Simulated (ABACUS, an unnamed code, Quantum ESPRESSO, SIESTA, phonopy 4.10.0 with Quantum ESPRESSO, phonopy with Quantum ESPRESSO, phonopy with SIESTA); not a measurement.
# Rb3TeI (Pm-3m): frozen phonons in the unit cell, part 2 of 3

Wanted: relaxed cell and Γ modes of Rb3TeI (Pm-3m), from more than one program.

Quantum ESPRESSO 7.5; DFT LDA, plane waves, GBRV ultrasoft pseudopotentials (first level; the others are named where they enter).

So far. Step 2 (A first look): A gap of 1.3 eV opens on this mesh, so the crystal is taken as an insulator; the start stands at -1.2 GPa.

The structure was built from a prototype and need not be the compound's stable phase.

### 6. Force constants by phonopy, Quantum ESPRESSO LDA (own cell)

Forces over shifts give the constants, symmetry fills in the rest, and the drift of the forces is removed so that the acoustic modes vanish at Γ.

phonons.py reads:

```python
import numpy as np
import phonopy

ph = phonopy.load('phonopy_disp.yaml', produce_fc=False, is_nac=False)
f = np.load('forces.npy')
ph.forces = f - f.mean(axis=1, keepdims=True)
ph.produce_force_constants()
ph.symmetrize_force_constants()
ph.run_qpoints([[0, 0, 0]])
print('THz', np.round(ph.qpoints.frequencies[0], 3))
ph.set_irreps([0, 0, 0], degeneracy_tolerance=0.05)
ph.show_irreps()
```

The run is started by

```bash
$ python phonons.py
```

Output:

```text
THz [-1.248 -1.248 -1.248 -0.9   -0.9   -0.9   -0.    -0.     0.     1.106
  1.106  1.106  4.221  4.221  4.221]

-------------------------------
  Irreducible representations
-------------------------------
q-point: [0. 0. 0.]
Point group: m-3m
Point group at q-point: m-3m

Original rotation matrices:

     1         2         3         4         5         6
 --------  --------  --------  --------  --------  --------
  1  0  0  -1  0  0   0 -1  0   0  1  0  -1  0  0   1  0  0
  0  1  0   0 -1  0   1  0  0  -1  0  0   0 -1  0   0  1  0
  0  0  1   0  0 -1   0  0  1   0  0 -1   0  0  1   0  0 -1

     7         8         9        10        11        12
 --------  --------  --------  --------  --------  --------
  0  1  0   0 -1  0   1  0  0  -1  0  0   0 -1  0   0  1  0
 -1  0  0   1  0  0   0 -1  0   0  1  0  -1  0  0   1  0  0
  0  0  1   0  0 -1   0  0 -1   0  0  1   0  0 -1   0  0  1

    13        14        15        16        17        18
 --------  --------  --------  --------  --------  --------
 -1  0  0   1  0  0   0  1  0   0 -1  0   0  0  1   0  0 -1
  0  1  0   0 -1  0   1  0  0  -1  0  0   1  0  0  -1  0  0
  0  0 -1   0  0  1   0  0 -1   0  0  1   0  1  0   0 -1  0

    19        20        21        22        23        24
 --------  --------  --------  --------  --------  --------
  0  0  1   0  0 -1   0  0  1   0  0 -1   0  0  1   0  0 -1
  0 -1  0   0  1  0  -1  0  0   1  0  0   0  1  0   0 -1  0
  1  0  0  -1  0  0   0 -1  0   0  1  0  -1  0  0   1  0  0

    25        26        27        28        29        30
 --------  --------  --------  --------  --------  --------
  0  0 -1   0  0  1   0  0 -1   0  0  1   0  0 -1   0  0  1
  1  0  0  -1  0  0   0 -1  0   0  1  0  -1  0  0   1  0  0
  0 -1  0   0  1  0  -1  0  0   1  0  0   0  1  0   0 -1  0

    31        32        33        34        35        36
 --------  --------  --------  --------  --------  --------
  0  0 -1   0  0  1   0  1  0   0 -1  0   1  0  0  -1  0  0
[...]
37        38        39        40        41        42
 --------  --------  --------  --------  --------  --------
[...]
43        44        45        46        47        48
 --------  --------  --------  --------  --------  --------
[...]
Transformation matrix:

 1.000  0.000  0.000
 0.000  1.000  0.000
 0.000  0.000  1.000

Rotation matrices after transformation matrix:

     E         i        C4        S4       C4^2       sgh
 --------  --------  --------  --------  --------  --------
[...]
C4        S4       C4^2       sgh       C2        sgd
 --------  --------  --------  --------  --------  --------
[...]
C4^2       sgh       C2        sgd       C3        S6
 --------  --------  --------  --------  --------  --------
[...]
C2        sgd       C3        S6        C4        S4
 --------  --------  --------  --------  --------  --------
[...]
C3        S6        C2        sgd       C3        S6
 --------  --------  --------  --------  --------  --------
[...]
C4        S4        C3        S6        C4        S4
 --------  --------  --------  --------  --------  --------
[...]
0  1  0   0 -1  0   0  0  1   0  0 -1   0  0  1   0  0 -1
  1  0  0  -1  0  0   1  0  0  -1  0  0   0 -1  0   0  1  0

    C3        S6        C2        sgd       C3        S6
 --------  --------  --------  --------  --------  --------
  0 -1  0   0  1  0  -1  0  0   1  0  0   0 -1  0   0  1  0
  0  0  1   0  0 -1   0  0  1   0  0 -1   0  0 -1   0  0  1
 -1  0  0   1  0  0   0  1  0   0 -1  0   1  0  0  -1  0  0

    C2        sgd       C3        S6        C4        S4
 --------  --------  --------  --------  --------  --------
 -1  0  0   1  0  0   0  1  0   0 -1  0   1  0  0  -1  0  0
  0  0 -1   0  0  1   0  0 -1   0  0  1   0  0 -1   0  0  1
  0 -1  0   0  1  0  -1  0  0   1  0  0   0  1  0   0 -1  0

Character table:

  1 (  -1.248): T1u
    ( 3,   0.0) ( 3, 180.0) ( 1,   0.0) ( 1, 180.0) ( 1, 180.0) ( 1,   0.0)
    ( 1,   0.0) ( 1, 180.0) ( 1, 180.0) ( 1,   0.0) ( 1, 180.0) ( 1,   0.0)
    ( 1, 180.0) ( 1,   0.0) ( 1, 180.0) ( 1,   0.0) ( 0,   0.0) ( 0,   0.0)
    ( 1, 180.0) ( 1,   0.0) ( 0,   0.0) ( 0,   0.0) ( 1,   0.0) ( 1, 180.0)
    ( 0,   0.0) ( 0,   0.0) ( 1, 180.0) ( 1,   0.0) ( 0,   0.0) ( 0,   0.0)
    ( 1,   0.0) ( 1, 180.0) ( 0,   0.0) ( 0,   0.0) ( 1,   0.0) ( 1, 180.0)
    ( 0,   0.0) ( 0,   0.0) ( 1, 180.0) ( 1,   0.0) ( 0,   0.0) ( 0,   0.0)
    ( 1, 180.0) ( 1,   0.0) ( 0,   0.0) ( 0,   0.0) ( 1,   0.0) ( 1, 180.0)

  4 (  -0.900): T2u
    ( 3,   0.0) ( 3, 180.0) ( 1, 180.0) ( 1,   0.0) ( 1, 180.0) ( 1,   0.0)
    ( 1, 180.0) ( 1,   0.0) ( 1, 180.0) ( 1,   0.0) ( 1,   0.0) ( 1, 180.0)
    ( 1, 180.0) ( 1,   0.0) ( 1,   0.0) ( 1, 180.0) ( 0,   0.0) ( 0,   0.0)
    ( 1,   0.0) ( 1, 180.0) ( 0,   0.0) ( 0,   0.0) ( 1, 180.0) ( 1,   0.0)
    ( 0,   0.0) ( 0,   0.0) ( 1,   0.0) ( 1, 180.0) ( 0,   0.0) ( 0,   0.0)
    ( 1, 180.0) ( 1,   0.0) ( 0,   0.0) ( 0,   0.0) ( 1, 180.0) ( 1,   0.0)
    ( 0,   0.0) ( 0,   0.0) ( 1,   0.0) ( 1, 180.0) ( 0,   0.0) ( 0,   0.0)
    ( 1,   0.0) ( 1, 180.0) ( 0,   0.0) ( 0,   0.0) ( 1, 180.0) ( 1,   0.0)

  7 (  -0.000): T1u
[...]
10 (   1.106): T1u
[...]
13 (   4.221): T1u
    ( 3,   0.0) ( 3, 180.0) ( 1,   0.0) ( 1, 180.0) ( 1, 180.0) ( 1,   0.0)
    ( 1,   0.0) ( 1, 180.0) ( 1, 180.0) ( 1,   0.0) ( 1, 180.0) ( 1,   0.0)
    ( 1, 180.0) ( 1,   0.0) ( 1, 180.0) ( 1,   0.0) ( 0,   0.0) ( 0,   0.0)
    ( 1, 180.0) ( 1,   0.0) ( 0,   0.0) ( 0,   0.0) ( 1,   0.0) ( 1, 180.0)
    ( 0,   0.0) ( 0,   0.0) ( 1, 180.0) ( 1,   0.0) ( 0,   0.0) ( 0,   0.0)
    ( 1,   0.0) ( 1, 180.0) ( 0,   0.0) ( 0,   0.0) ( 1,   0.0) ( 1, 180.0)
    ( 0,   0.0) ( 0,   0.0) ( 1, 180.0) ( 1,   0.0) ( 0,   0.0) ( 0,   0.0)
    ( 1, 180.0) ( 1,   0.0) ( 0,   0.0) ( 0,   0.0) ( 1,   0.0) ( 1, 180.0)
```

Worked out from the results:

| Property | Result |
| --- | --- |
| highest optical zone-centre mode (no LO-TO term) | 140.8 cm⁻¹ |
| lowest optical zone-centre mode | -41.64 cm⁻¹ |

No LO-TO term; unit eigenvectors of the mass-weighted matrix. The modes at Γ (shares of kinetic energy by element, %) (negative means imaginary):

| mode | frequency (cm⁻¹) | symmetry | I % | Te % | Rb % |
| --- | --- | --- | --- | --- | --- |
| 1 | -41.6 | T1u | 52 | 1 | 48 |
| 2 | -41.6 | T1u | 52 | 1 | 48 |
| 3 | -41.6 | T1u | 52 | 1 | 48 |
| 4 | -30.0 | T2u | 0 | 0 | 100 |
| 5 | -30.0 | T2u | 0 | 0 | 100 |
| 6 | -30.0 | T2u | 0 | 0 | 100 |
| 7 | 0.0 | T1u | 25 | 25 | 50 |
| 8 | 0.0 | T1u | 25 | 25 | 50 |
| 9 | 0.0 | T1u | 25 | 25 | 50 |
| 10 | 36.9 | T1u | 24 | 40 | 36 |
| 11 | 36.9 | T1u | 24 | 40 | 36 |
| 12 | 36.9 | T1u | 24 | 40 | 36 |
| 13 | 140.8 | T1u | 0 | 34 | 66 |
| 14 | 140.8 | T1u | 0 | 34 | 66 |
| 15 | 140.8 | T1u | 0 | 34 | 66 |

Displacements in mode 2 (-41.6 cm⁻¹), the largest set to 1:
```
I1   0.00  1.00  0.46
Te2  0.00  0.11  0.05
Rb3  0.00 -0.83  0.01
Rb4  0.00  0.02 -0.38
Rb5  0.00 -0.83 -0.38
```

Displacements in mode 12 (36.9 cm⁻¹), the largest set to 1:
```
I1   0.00 -0.10 -0.77
Te2  0.00  0.13  1.00
Rb3  0.00 -0.07  0.82
Rb4  0.00  0.10 -0.58
Rb5  0.00 -0.07 -0.58
```

The lowest optical mode at Γ is imaginary, 42i cm⁻¹.

### 7. Relaxing the cell, SIESTA LDA DZP

A level has its own equilibrium cell, which is sought here; levels that aren't relaxed below take the first one's cell. Strictly confined atomic orbitals (DZP) keep the basis small; forces then carry an error of the basis and a ripple from the real-space grid.

This step: DFT LDA, numerical atomic orbitals (DZP), PseudoDojo norm-conserving pseudopotentials converted to PSML (SIESTA 5.4.2).

relax.py reads:

```python
import os
import numpy as np
from ase.io import read, write
from ase.units import Rydberg
from ase.calculators.siesta import Siesta
from ase.calculators.siesta.parameters import Species
from ase.constraints import FixSymmetry
from ase.optimize import BFGS
from ase.filters import FrechetCellFilter

def calculator(label):
    return Siesta(label='siesta', directory=label, command='mpirun -n 2 siesta < PREFIX.fdf > PREFIX.out', xc='PW92', basis_set='DZP',
                  energy_shift=0.02 * Rydberg, mesh_cutoff=800 * Rydberg, spin='non-polarized', pseudo_path=os.path.abspath('pseudo'), symlink_pseudos=True,
                  species=[Species(symbol=e, basis_set='DZP', pseudopotential=e + '.psml') for e in ['I', 'Te', 'Rb']],
                  fdf_arguments={'kgrid.MonkhorstPack': ['4 0 0 0.0', '0 4 0 0.0', '0 0 4 0.0'], 'SCF.DM.Tolerance': 1e-6, 'MaxSCFIterations': 200, 'SCF.MustConverge': True,
                                 'ElectronicTemperature': '0.01 eV', 'SCF.Mixer.Weight': 0.2, 'SCF.Mixer.History': 8, 'Diag.ParallelOverK': True,
                                 'Grid.CellSampling': ['0.5 0.5 0.0', '0.5 0.0 0.5', '0.0 0.5 0.5']})

atoms = read('POSCAR')
atoms.set_constraint(FixSymmetry(atoms, symprec=1e-3))
atoms.calc = calculator('relax')
opt = BFGS(FrechetCellFilter(atoms), trajectory='relax.traj')
if not opt.run(fmax=0.002, steps=80):
    raise RuntimeError('relaxation not converged')
print('cell', atoms.cell.cellpar().round(4), 'volume per atom', round(atoms.get_volume() / len(atoms), 4))
```

POSCAR reads:

```
I  Te Rb
 1.0000000000000000
     6.6628321999999995    0.0000000000000000    0.0000000000000000
     0.0000000000000000    6.6628321999999995    0.0000000000000000
     0.0000000000000000    0.0000000000000000    6.6628321999999995
 I   Te  Rb 
   1   1   3
Direct
  0.0000000000000000  0.0000000000000000  0.0000000000000000
  0.5000000000000000  0.5000000000000000  0.5000000000000000
  0.5000000000000000  0.5000000000000000  0.0000000000000000
  0.5000000000000000  0.0000000000000000  0.5000000000000000
  0.0000000000000000  0.5000000000000000  0.5000000000000000
```

The run is started by

```bash
$ python relax.py
```

Output:

```text
[clock times left out]
Step          Energy          fmax
BFGS:    0    -5410.685718        0.630011
BFGS:    1    -5410.702370        0.601827
BFGS:    2    -5410.852744        0.113089
BFGS:    3    -5410.857634        0.003706
BFGS:    4    -5410.857642        0.000049
cell [ 6.4379  6.4379  6.4379 90.     90.     90.    ] volume per atom 53.3646
```

Step by step:

| step | energy less that of the first step (eV) | volume (Å³) |
| --- | --- | --- |
| 1 | 0.0000 | 295.79 |
| 2 | -0.0167 | 294.19 |
| 3 | -0.1670 | 262.15 |
| 4 | -0.1719 | 266.98 |
| 5 | -0.1719 | 266.82 |

| conventional cell, symmetrised | before | after | change |
| --- | --- | --- | --- |
| a (Å) | 6.663 | 6.438 | -3.4 % |
| b (Å) | 6.663 | 6.438 | -3.4 % |
| c (Å) | 6.663 | 6.438 | -3.4 % |
| volume (Å³/atom) | 59.16 | 53.36 | -9.8 % |

The relaxed structure:

```
CELL_PARAMETERS angstrom
6.43785 0.00000 0.00000
0.00000 6.43785 0.00000
0.00000 0.00000 6.43785
ATOMIC_POSITIONS crystal
I 0.00000 0.00000 0.00000
Te 0.50000 0.50000 0.50000
Rb 0.50000 0.50000 0.00000
Rb 0.50000 0.00000 0.50000
Rb 0.00000 0.50000 0.50000
```

Worked out from the results:

```
volume per atom : 53.36 Å³
```

Its volume is 9.8 % below that of the first level, more than one functional should allow: the basis or the potentials of one of the two are at fault.

### 8. Displaced cells, SIESTA LDA DZP (own cell)

forces.py reads:

```python
import os
import numpy as np
from ase.io import read, write
from ase.units import Rydberg
from ase.calculators.siesta import Siesta
from ase.calculators.siesta.parameters import Species
from glob import glob

def calculator(label):
    return Siesta(label='siesta', directory=label, command='mpirun -n 2 siesta < PREFIX.fdf > PREFIX.out', xc='PW92', basis_set='DZP',
                  energy_shift=0.02 * Rydberg, mesh_cutoff=800 * Rydberg, spin='non-polarized', pseudo_path=os.path.abspath('pseudo'), symlink_pseudos=True,
                  species=[Species(symbol=e, basis_set='DZP', pseudopotential=e + '.psml') for e in ['I', 'Te', 'Rb']],
                  fdf_arguments={'kgrid.MonkhorstPack': ['4 0 0 0.0', '0 4 0 0.0', '0 0 4 0.0'], 'SCF.DM.Tolerance': 1e-6, 'MaxSCFIterations': 200, 'SCF.MustConverge': True,
                                 'ElectronicTemperature': '0.01 eV', 'SCF.Mixer.Weight': 0.2, 'SCF.Mixer.History': 8, 'Diag.ParallelOverK': True,
                                 'Grid.CellSampling': ['0.5 0.5 0.0', '0.5 0.0 0.5', '0.0 0.5 0.5']})

forces = []
for name in sorted(glob('POSCAR-*')):
    atoms = read(name, format='vasp')
    atoms.calc = calculator(name.replace('POSCAR', 'disp'))
    forces.append(atoms.get_forces())
    print(name, 'energy', round(atoms.get_potential_energy(), 6), 'eV  largest force', round(float(abs(forces[-1]).max()), 5), 'eV/A', flush=True)
np.save('forces.npy', np.array(forces))
```

POSCAR reads:

```
I  Te Rb
 1.0000000000000000
     6.4378521999999991    0.0000000000000000    0.0000000000000000
     0.0000000000000000    6.4378521999999991    0.0000000000000000
     0.0000000000000000    0.0000000000000000    6.4378521999999991
 I   Te  Rb 
   1   1   3
Direct
  0.0000000000000000  0.0000000000000000  0.0000000000000000
  0.5000000000000000  0.5000000000000000  0.5000000000000000
  0.5000000000000000  0.5000000000000000  0.0000000000000000
  0.5000000000000000  0.0000000000000000  0.5000000000000000
  0.0000000000000000  0.5000000000000000  0.5000000000000000
```

displace.py reads:

```python
import phonopy
from phonopy.interface.calculator import read_crystal_structure, write_supercells_with_displacements

cell, info = read_crystal_structure('POSCAR', interface_mode='vasp')
ph = phonopy.Phonopy(cell, supercell_matrix=[1, 1, 1], primitive_matrix='P')
ph.generate_displacements(distance=0.02)
write_supercells_with_displacements('vasp', ph.supercell, ph.supercells_with_displacements)
ph.save('phonopy_disp.yaml')
print(len(ph.supercells_with_displacements), 'displaced supercells of', len(ph.supercell), 'atoms')
```

The run is started by

```bash
$ python displace.py
$ python forces.py
```

Output:

```text
POSCAR-001 energy -5410.857601 eV  largest force 0.00764 eV/A
POSCAR-002 energy -5410.856432 eV  largest force 0.12468 eV/A
POSCAR-003 energy -5410.856963 eV  largest force 0.10255 eV/A
```

Numbers from this step:

```
net force left over, by displaced cell : 0, 2.00e-4, 0 eV/Å
```

The largest force components lie between 0.0076 and 0.12 eV/Å.

[end of part 2 of 3]

[Host names and launcher messages were left out of these logs when they were recorded.]

[Logs are printed without paths, hosts, clocks, repeated set-up lines and the standing remarks that a program may print on its own settings, such as how far it seeks lower states.]

[Hosts, paths, dates, database ids (printed as entryN), source tags and the programs' standing remarks are cut or masked in the printed files.]
